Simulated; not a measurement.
Records of electronic-structure calculations.

```xyz
29
Lattice="2.862 0.000 0.000 0.000 2.862 0.000 0.000 0.000 63.184" Properties=species:S:1:pos:R:3 subject="I(V) of Al(100) / 3.5 Å vacuum / Cr(100)" method="plane-wave DFT, PBEsol, PAW files; density and current solved under bias between two reservoirs (Landauer), atoms on ideal sites; PAW set soft_1 (and 1 further level or step)" program="unnamed code" settings_of_one_run="cutoff 420 eV, 7×7×1 k-mesh, Fermi-Dirac occupations, smearing width 0.1 eV, left face Al(100), right face Cr(100), gap 3.5 A, plane to plane, PAW set soft 1" cost="1 run, 20 min in all on 4 threads of Arm Neoverse V1, shared host (the runs of this entry)" notes="This run has no spin polarisation, although Cr can carry a moment. The program’s warnings: xc potential rough in thin density. The runs have no spin polarisation, although Cr can order magnetically, which would change the channels. 1 further run is left out: refused by the program, or repeats without effect or without named leads." conductance_at_0_v="1.7e14 S/m²" current_density_at_minus_1p6_v="-3.84e14 A/m²" current_density_at_minus_0p8_v="-1.69e14 A/m²" current_density_at_0p8_v="1.78e14 A/m²" current_density_at_1p6_v="3.32e14 A/m²" voltage_drop_at_1p6_v="1.31 V"
Al    0.000    0.000    7.000
Al    1.431    1.431    9.024
Al    0.000    0.000   11.048
Al    1.431    1.431   13.072
Al    0.000    0.000   15.096
Al    1.431    1.431   17.120
Al    0.000    0.000   19.144
Al    1.431    1.431   21.168
Al    0.000    0.000   23.192
Al    1.431    1.431   25.216
Al    0.000    0.000   27.240
Al    1.431    1.431   29.264
Cr    1.431    1.431   32.764
Cr    0.000    0.000   34.228
Cr    1.431    1.431   35.691
Cr    0.000    0.000   37.155
Cr    1.431    1.431   38.619
Cr    0.000    0.000   40.083
Cr    1.431    1.431   41.546
Cr    0.000    0.000   43.010
Cr    1.431    1.431   44.474
Cr    0.000    0.000   45.938
Cr    1.431    1.431   47.401
Cr    0.000    0.000   48.865
Cr    1.431    1.431   50.329
Cr    0.000    0.000   51.793
Cr    1.431    1.431   53.256
Cr    0.000    0.000   54.720
Cr    1.431    1.431   56.184
```

[Logs are printed without paths, hosts, clocks, repeated set-up lines and the standing remarks that a program may print on its own settings, such as how far it seeks lower states.]

[Hosts, paths, dates, database ids (printed as entryN), source tags and the programs' standing remarks are cut or masked in the printed files.]
